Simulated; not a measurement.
# Phonon-limited resistivity of Pt-Ag-Pt stack of (111) layers, part 2 of 4

Aim: how strongly do electrons couple to phonons in Pt-Ag-Pt stack of (111) layers, and what resistivity does that give?

DFT LDA, scalar-relativistic, plane waves, PAW.

So far: The starting structure; Rough relaxation.

### 3. Relaxing cell and atoms

The structure is brought to rest under this functional.

input.yaml

```yaml
crystal:
  lattice:
    - [2.6641205893, -2.6592e-06, 0.0]
    - [-1.3320579917, 2.3071974387, 0.0]
    - [0.0, 0.0, 33.2454533171]
  atoms:
    - { symbol: Pt, position: [0.0, 0.0, 0.1648124741] }
    - { symbol: Ag, position: [0.3333333333, 0.6666666667, 0.2364643648] }
    - { symbol: Pt, position: [0.6666666667, 0.3333333333, 0.3081162554] }
  periodic: [true, true, false]
kpoints:
  mp_grid: { grid: [12, 12, 1] }
hamiltonian:
  xc: lda
scf:
  occupations: { method: gaussian, width: 0.1 }
output:
  forces: true
  stress: true
  eigenvalues: true
  write_density: true
  write_potential: true
  elf: true
  volumetric_format: npy
relax:
  adjacent_minimum: "off"
  f_tol: 0.005
  max_steps: 80
  cell: { stress_2d_tol: 0.02 }
```

Command:

```bash
$ dft run input.yaml --threads 4 --pin off --max-ram 16384MiB --backend cpu --events-out ev --progress --plain --runs-dir out
```

Numbers of over 12 decimals in the logs are rounded to 6 here.

Output:

```text
[the first part of the log is left out]
  E_paw        = -22126.534546  (= ΣΔE_a)
  E_vpaw       = -1004.758563  (= ΣTr[D̂ρ^β])
  E_aug_tail   = 0.000605  (compensation charges beyond the density's cutoff)
  E_ewald      = 126899.889269
  E_core_change = 1.652546  (= ΣΔE_core)
  E_smearing   = -0.020287  (= −TS)
  E_closure    = -0.000000  (closes the sum)
  Σ components = -31946.986000   (vs F -31946.986000, Δ=0.00e0)
--- Forces (eV/Å), atoms counted from 1 ---
  atom   1  Pt    -0.00000000    -0.00000000     0.00008057
  atom   2  Ag    -0.00000000     0.00000000     0.00000000
  atom   3  Pt     0.00000000     0.00000000    -0.00008057
  max |Σ_I F_I| component: 2.31e-18 eV/Å
--- 2D stress c σ (N/m, compression-positive) ---
       -0.000418       0.000000       0.000000
        0.000000      -0.000418       0.000000
        0.000000       0.000000      -0.000000
  P = ½ c Tr σ = -0.0004 N/m
--- Band table (eV; the first three rows and the last of 19) ---
[...]
--- Relaxed structure (3 steps of the walk, 2 accepted, 1 SCFs on fresh bases) ---
[...]
cell:  # Å, volume = 204.3028 Å³
    - [2.663825, -2.6589140494026563e-6, 0]
    - [-1.331910, 2.306942, 0]
    - [0, 0, 33.2454533171]
  atoms:
    - { symbol: Pt, position: [0, 0, 0.164878] }
    - { symbol: Ag, position: [0.333333, 0.666667, 0.236464] }
    - { symbol: Pt, position: [0.666667, 0.333333, 0.308050] }
```

It took 9 s on 4 threads of Arm Neoverse V2, shared host; peak memory 0.55 GiB; 32 s of CPU time.

Little changed from the start: no atom moved by 0.005 Å and no cell edge by 0.1 %.

Valence density in the ca plane at fractional y = 0.333, with atoms of Pt within 0.2 Å of it. It is the smooth field of the valence electrons, not physical close to the nuclei.

Values in units of 1e0 e/Å³, 5 rows by 16 columns, each cell a mean:
```
0.0 0.0 0.0 0.0 0.1 0.6 0.3 0.3 0.3 1.3 5.2 0.5 0.0 0.0 0.0 0.0
0.0 0.0 0.0 0.0 0.1 0.3 0.2 0.2 0.2 2.5 9.5 1.0 0.0 0.0 0.0 0.0
0.0 0.0 0.0 0.0 0.1 0.6 0.3 0.4 0.4 1.3 5.0 0.5 0.0 0.0 0.0 0.0
0.0 0.0 0.0 0.0 0.2 1.6 0.5 1.0 1.0 0.3 0.8 0.2 0.0 0.0 0.0 0.0
0.0 0.0 0.0 0.0 0.3 1.7 0.5 1.0 0.9 0.3 0.7 0.2 0.0 0.0 0.0 0.0
```
Columns run along c (16.0 Å, from fractional 0.00 to 0.48 of the cell), rows up along a (2.7 Å). Atoms in or near the plane, at fractional coordinates: Pt at (0.31, 0.67).

ELF in the ca plane at fractional y = 0.333, with atoms of Pt within 0.2 Å of it. It is the smooth field of the valence electrons, not physical close to the nuclei.

Values, 5 rows by 16 columns, each cell a mean:
```
0.00 0.00 0.00 0.05 0.22 0.29 0.21 0.18 0.19 0.38 0.59 0.31 0.08 0.01 0.00 0.00
0.00 0.00 0.00 0.04 0.19 0.29 0.18 0.15 0.20 0.45 0.67 0.36 0.09 0.01 0.00 0.00
0.00 0.00 0.00 0.05 0.22 0.28 0.21 0.18 0.20 0.37 0.58 0.31 0.08 0.01 0.00 0.00
0.00 0.00 0.00 0.06 0.26 0.39 0.27 0.28 0.28 0.23 0.32 0.23 0.05 0.00 0.00 0.00
0.00 0.00 0.00 0.06 0.26 0.40 0.28 0.28 0.28 0.23 0.31 0.22 0.05 0.00 0.00 0.00
```
Columns run along c (16.0 Å, from fractional 0.00 to 0.48 of the cell), rows up along a (2.7 Å). Atoms in or near the plane, at fractional coordinates: Pt at (0.31, 0.67).

Electrostatic potential energy in the ca plane at fractional y = 0.333, with atoms of Pt within 0.2 Å of it. With pseudopotentials it is smooth inside the atoms' cores, unlike the true potential.

Values in eV, 5 rows by 16 columns, each cell a mean:
```
  0   0   0   0  -3 -11  -5  -7  -8 -21 -54 -11   0   0   0   0
  0   0   0   0  -2  -5  -3  -5  -5 -30 -59 -18  -1   0   0   0
  0   0   0   0  -3 -11  -5  -8  -8 -21 -52 -10   0   0   0   0
  0   0   0   0  -5 -31 -10 -17 -17  -7 -15  -3   0   0   0   0
  0   0   0   0  -5 -32 -11 -17 -17  -7 -15  -3   0   0   0   0
```
Columns run along c (16.0 Å, from fractional 0.00 to 0.48 of the cell; values clipped at the 3rd and 97th percentile), rows up along a (2.7 Å). Atoms in or near the plane, at fractional coordinates: Pt at (0.31, 0.67).

### 4. Tight relaxation

No force is left; the cell is relaxed once more with another smearing and tight thresholds.

input.yaml, the sections that differ from step 3:

```yaml
crystal:
  lattice:
    - [2.6638252918, -2.6589e-06, 0.0]
    - [-1.3319103432, 2.3069417034, 0.0]
    - [0.0, 0.0, 33.2454533171]
  atoms:
    - { symbol: Pt, position: [0.0, 0.0, 0.1648784272] }
    - { symbol: Ag, position: [0.3333333333, 0.6666666667, 0.2364643648] }
    - { symbol: Pt, position: [0.6666666667, 0.3333333333, 0.3080503024] }
  periodic: [true, true, false]
scf:
  occupations: { method: methfessel_paxton, width: 0.2 }
relax:
  adjacent_minimum: "off"
  f_tol: 0.001
  max_steps: 60
  cell: { stress_2d_tol: 0.002 }
# kpoints, hamiltonian, output: as in step 3
```

Output:

```text
[the first part of the log is left out]
  E_paw        = -22126.556917  (= ΣΔE_a)
  E_vpaw       = -1004.792809  (= ΣTr[D̂ρ^β])
  E_aug_tail   = 0.000606  (compensation charges beyond the density's cutoff)
  E_ewald      = 126916.093942
  E_core_change = 1.652546  (= ΣΔE_core)
  E_smearing   = -0.006574  (= −TS)
  E_closure    = -0.000000  (closes the sum)
  Σ components = -31946.978286   (vs F -31946.978286, Δ=0.00e0)
[...]
--- 2D stress c σ (N/m, compression-positive) ---
        0.000040      -0.000000       0.000000
       -0.000000       0.000040      -0.000000
        0.000000      -0.000000       0.000000
  P = ½ c Tr σ = 0.0000 N/m
--- Band table (eV; the first three rows and the last of 19) ---
[...]
--- Relaxed structure (5 steps of the walk, 5 accepted, 1 SCFs on fresh bases) ---
[...]
cell:  # Å, volume = 204.2401 Å³
    - [2.663417, -2.658506543944275e-6, 0]
    - [-1.331706, 2.306588, 0]
    - [0, 0, 33.2454533171]
  atoms:
    - { symbol: Pt, position: [0, 0, 0.164841] }
    - { symbol: Ag, position: [0.333333, 0.666667, 0.236464] }
    - { symbol: Pt, position: [0.666667, 0.333333, 0.308088] }
```

The job ended after 12 s (4 threads; peak memory 0.55 GiB).

Little changed from the start: no atom moved by 0.005 Å and no cell edge by 0.1 %.

ELF in the ca plane at fractional y = 0.000, with atoms of Pt within 0.2 Å of it. It is the smooth field of the valence electrons, not physical close to the nuclei.

Ten even steps from '0' (0.00) to '9' (0.68), each cell a mean:
```
00000000012357999743222212334433210000000000
00000000001346887542233222334443210000000000
00000000001234554432344323445543210000000000
00000000001234444322455423456654210000000000
00000000001234444322355323456543210000000000
00000000001345676432233223344443210000000000
00000000012347999643222222334433210000000000
00000000012358999753222212234432100000000000
```
Columns run along c (16.0 Å, from fractional 0.00 to 0.48 of the cell), rows up along a (2.7 Å). Atoms in or near the plane, at fractional coordinates: Pt at (0.16, 0.00).

Electrostatic potential energy in the ca plane at fractional y = 0.000, with atoms of Pt within 0.2 Å of it. With pseudopotentials it is smooth inside the atoms' cores, unlike the true potential.

Ten even steps from '0' (-61 eV) to '9' (0 eV), each cell a mean:
```
99999999999972000389988999998999999999999999
99999999999985102689888899987889999999999999
99999999999998656898766789865689999999999999
99999999999999888998755788742479999999999999
99999999999998878898755789853579999999999999
99999999999997324799877899876789999999999999
99999999999983000489988999988899999999999999
99999999999972000389999999999999999999999999
```
Columns run along c (16.0 Å, from fractional 0.00 to 0.48 of the cell; values clipped at the 3rd and 97th percentile), rows up along a (2.7 Å). Atoms in or near the plane, at fractional coordinates: Pt at (0.16, 0.00).

Valence density in the ca plane at fractional y = 0.000, with atoms of Pt within 0.2 Å of it. It is the smooth field of the valence electrons, not physical close to the nuclei.

Values in units of 1e0 e/Å³, 5 rows by 16 columns, each cell a mean:
```
0.0 0.0 0.0 0.0 0.8 7.3 1.8 0.3 0.2 0.2 0.4 0.1 0.0 0.0 0.0 0.0
0.0 0.0 0.0 0.0 0.2 1.5 0.5 0.7 0.7 0.4 1.2 0.2 0.0 0.0 0.0 0.0
0.0 0.0 0.0 0.0 0.1 0.5 0.3 1.1 1.1 0.6 1.8 0.3 0.0 0.0 0.0 0.0
0.0 0.0 0.0 0.0 0.4 3.0 0.8 0.5 0.5 0.3 0.8 0.2 0.0 0.0 0.0 0.0
0.0 0.0 0.0 0.0 1.0 9.2 2.3 0.2 0.2 0.2 0.3 0.1 0.0 0.0 0.0 0.0
```
Columns run along c (16.0 Å, from fractional 0.00 to 0.48 of the cell), rows up along a (2.7 Å). Atoms in or near the plane, at fractional coordinates: Pt at (0.16, 0.00).

### 5. Phonons by linear response: q 2×2×1, k 8×8×1

Couplings are defined for a stable lattice alone, so phonons come first.

input.yaml

```yaml
crystal:
  lattice:
    - [2.6634166174, -2.6585e-06, 0.0]
    - [-1.3317060064, 2.3065877808, 0.0]
    - [0.0, 0.0, 33.2454533171]
  atoms:
    - { symbol: Pt, position: [0.0, 0.0, 0.1648407361] }
    - { symbol: Ag, position: [0.3333333333, 0.6666666667, 0.2364643648] }
    - { symbol: Pt, position: [0.6666666667, 0.3333333333, 0.3080879935] }
  periodic: [true, true, false]
kpoints:
  mp_grid: { grid: [8, 8, 1] }
hamiltonian:
  xc: lda
scf:
  occupations: { method: methfessel_paxton, width: 0.2 }
output:
  eigenvalues: true
phonons:
  method: dfpt
  qmesh: [2, 2, 1]
  temperatures: { t_max: 1000, t_step: 50 }
  qpath:
    path:
      - [0.0, 0.0, 0.0]
      - [0.5, 0.0, 0.0]
      - [0.33333333, 0.33333333, 0.0]
      - [0.0, 0.0, 0.0]
    npoints: 10
```

Output:

```text
Warning: crystal.symmetry: narrowed to the stabiliser of the run's FFT grids — unitary ops 12 → 6. A phonons.method: dfpt run fills in the rows of the dynamical matrix that it does not solve by its symmetry operations, which is exact only for operations that map its FFT grids onto themselves: filled in by any other, the frequencies could depend on the order in which like atoms are typed, or, by more than the grids' own error, on where the crystal sits among the grids' points. Excluded: 6 operations. The run can therefore solve more perturbations, solve them on more k-points, or both, and cost more. [rest of the remark cut]
[...]
Crystal: 3 atoms, lattice volume = 204.240 Å³
Basis set: ecut = 420 eV, 4065 PW (Γ), exchange–correlation on 36×36×450 points (8 copies of the dense FFT grid, shifted against one another)
Bands: 33, of which v1, the nominal top of the filled ones, is band 28 counted from 1 (27 counted from 0)
Symmetry: 12 space group operations
k-points: 10 of 64 (irreducible under 6 space group operations, time reversal used)
[...]
SCF iter   1: F=—  HF=-31947.066143 eV  |F-HF|=—  |Δ(HF+E_count)|=         —  Δρ=7.81e-3  dr2=1.21e-1  ethr=1.77e-3  ⟨swp⟩=14.0  Hψ=2408  notcnv=0
[...]
SCF iter  11: F=-31947.025642 eV  HF=-31947.025642 eV  |F-HF|=7.28e-12  |Δ(HF+E_count)|=  9.90e-10  S|Δr|=    0.00e0  Δρ=4.03e-8  dr2=1.94e-12  ethr=1.00e-12  ⟨swp⟩=21.4  Hψ=3074  notcnv=0
SCF 1 converged in 11 iterations: F = -31947.025642 eV  dr2 = 1.94e-12
[...]
phonons: the bands overlap, so this run is a metal and interpolates without the dipole-dipole term. If the crystal is really an insulator or semiconductor, its LO-TO splitting is missing
NSCF: frozen V_eff on 10 k-points
WARN: eigensolver did not converge (k=1): 1 band(s) unlocked after 2 eigensolves, warm-restarted (20 sweeps on the last) at ethr=2.46e-12 eV (storage-precision floor; scheduled 1.00e-12 eV) (lowest unlocked band 32, counted from 0; max residual 1.24e-4 eV among the unlocked bands, 1.24e-4 eV over every band; other slots of this pass that fall short are told together in one closing line; warning suppressed until the next SCF loop or pass starts)
WARN: eigensolver did not converge in 5 slots of this pass, the one above among them; of largest residual over every band (k=1): 1 band(s) unlocked (lowest unlocked band 32, counted from 0; max residual 1.24e-4 eV among the unlocked bands, 1.24e-4 eV over every band); of lowest unlocked band (k=1): band 32
[...]
DFPT response loops at q = (0, 0, 0) (fractional): preconditioner auto → none (partly filled bands, converged f_vac=0.739); β = 0.50; Broyden in place of MSR1
[...]
SCF converged after 11 iterations
Stability not checked: this state was not tested for a lower state beside it, because cold or Methfessel-Paxton smearing, or corrected tetrahedra, fill the levels in a way that the test cannot read (fill_not_monotonic; see scf.lower_state_search)
Free energy (F): -31947.025642 eV
[...]
Internal energy: -31947.040127 eV  (E = F + TS)
E sigma→0 (E₀):  -31947.029263 eV
Entropy (-TS):   0.014485 eV (4.828 meV/atom)
Fermi energy:    -6.215860 eV
Step filling:    the computed levels leave a gap of 0.0000 eV = 0.0 smearing widths at the electron count; against every level under it full and every level over it empty, smearing changes F+E_penalty+E_count by +2.965 meV and its σ→0 estimate by -0.656 meV
[...]
--- Band table (eV; the first three rows and the last of 10) ---
  k-point 0: bands = [... 24 lower, -8.8420, -7.0686, -6.4037, -6.4037, -6.2611, -6.2611, -5.6921, -0.4180, ... 1 higher]
  k-point 1: bands = [... 24 lower, -8.5199, -7.8269, -7.6502, -6.5140, -6.3601, -5.6198, -3.9417, -0.0715, ... 1 higher]
  k-point 2: bands = [... 24 lower, -7.6492, -7.5945, -7.5772, -6.7936, -6.5682, -4.6334, -1.7115, 0.9587, ... 1 higher]
  k-point 9: bands = [... 24 lower, -7.7532, -7.0374, -6.7771, -1.5011, -0.6113, 0.3394, 0.4895, 1.5639, ... 1 higher]
--- Phonons (Γ-DFPT): 6 representative perturbations + reference (Σ response iterations 34) ---
  ASR residual: 5.476e-5 → 0.000e0 eV/Å²; symmetrization residual: 1.179e-4 eV/Å²
  The last average, over the group as it would stand without the narrowing to the FFT grids, took up to 1.436e-5 eV/Å² of the zone centre's force constants
  ASR residual per site (eV/Å²): 5.48e-5 4.86e-5 5.02e-5
  Γ frequencies (cm⁻¹): 0.00 0.00 0.00 25.26 25.26 55.26 55.26 92.88 188.48
--- Phonons (arbitrary-q DFPT): 2 irreducible q on the 2×2×1 mesh ---
  q = [0.0000, 0.0000, 0.0000] (star 1, of the zone-centre solve; hermiticity 1.24e-5, symmetrization 5.34e-6, taken by the last average 1.30e-6): -0.00 0.00 0.00 25.26 25.26 55.26 55.26 92.88 188.48
  q = [0.0000, -0.5000, 0.0000] (star 3, 9 solved perturbations in 267 linear systems a pass and spin channel, the states on 34 of 64 k-point pairs; hermiticity 5.33e-6, symmetrization 7.23e-7, taken by the last average 8.72e-7): 63.08 77.38 122.25 126.41 129.66 139.44 180.05 186.08 253.71
  sum rule: each row above includes the acoustic sum rule's correction from the zone centre's row sums; it moved no ω² by more than (0.35 cm⁻¹)²
  mesh force constants: q→R imaginary residual 9.69e-18; ASR residual 5.476e-5 → 0.000e0 eV/Å²; symmetrization residual 1.243e-14 eV/Å²
  interpolated dispersion: 31 rows × 9 modes
  density of states and harmonic sums: on the 28×28×1 q-mesh, interpolated from the force constants of a 2×2×1 supercell (no non-analytic term)
  largest difference from the sums on the solved wave vectors: F 1.07e-1 eV, S 1.68e-4 and C_V 6.10e-5 eV/K
  zero-point energy: 0.070430 eV/cell   skipped modes (ω ≤ 0): 7, of them read as no rigid motion or as one in doubt: 4 (3.827e-2 modes/cell left out, lowest -9.74 cm⁻¹)   left out of the sums: 4.68e-3 of the cell's modes: C_V's classical limit lies that fraction below 3 k_B per atom; for a crystal, a wire or a layer, F and S can be off by more, and a phonons.interpolated_qmesh denser along its periods is the remedy for the sampling
```

Elapsed: 85 s, on 4 threads; peak memory 0.95 GiB.

This step gave:

| Quantity | Value |
| --- | --- |
| zero point energy | 0.07043 eV/cell |
| share of imaginary modes in the plain interpolation between solved wavevectors | 0.0045 |
| highest frequency, solved or plainly interpolated | 253.7 cm⁻¹ |

Solved on the 2×2×1 mesh alone; all other wavevectors are interpolated. The phonon branches at the labelled points (cm⁻¹):

| point | branch 1 | branch 2 | branch 3 | branch 4 | branch 5 | branch 6 | branch 7 | branch 8 | branch 9 |
| --- | --- | --- | --- | --- | --- | --- | --- | --- | --- |
| Γ | 0 | 0 | 0 | 25 | 25 | 55 | 55 | 93 | 188 |
| halfway | 34 | 82 | 86 | 91 | 106 | 124 | 128 | 171 | 184 |
| M | 63 | 77 | 122 | 126 | 130 | 139 | 180 | 186 | 254 |
| halfway | 67 | 75 | 121 | 140 | 145 | 168 | 177 | 182 | 244 |
| K | 73 | 73 | 115 | 164 | 164 | 165 | 174 | 216 | 216 |
| halfway | 39 | 80 | 105 | 106 | 120 | 137 | 140 | 168 | 196 |
| Γ | 0 | 0 | 0 | 25 | 25 | 55 | 55 | 93 | 188 |

The phonon branches as a text plot (rows in cm⁻¹):

```
    248 |                 **********
    237 |               **          **
    226 |             **              ***  *******
    215 |                                **       **
    204 |           **                ***  **
    193 |*                           *              **          *
    182 | ******  **    **************       **          *******
    171 |       **********         **********************
    160 |       **    **          *   *******  ***
    149 |           **         *** ***       **   **
    138 |           *********** ****           ***  **   **
    127 |     **  **  **  *********            *****
    116 |           ********       ************   *******
    105 |   **  ********                            *****  **
     95 |***    ******                                   **  ****
     84 |   ************                            *********
     73 |   **  **      ****************************     *******
     62 | ******        ************         *****       *******
     51 |*  ****      **                          **       **   *
     40 | ****      **                              **     *****
     29 |***    ****                                  ***    ****
     18 | **  **                                         **  ***
      7 |                                                  **
     -4 |*****                                               ****
         Γ                   M           K                      Γ
```

Among the solved wavevectors the lowest mode, translations apart, is 25.3 cm⁻¹, so these are real on this k mesh.

[end of part 2 of 4]

[Logs are printed without paths, hosts, clocks, repeated set-up lines and the standing remarks that a program may print on its own settings, such as how far it seeks lower states.]

[Hosts, paths, dates, database ids (printed as entryN), source tags and the programs' standing remarks are cut or masked in the printed files.]
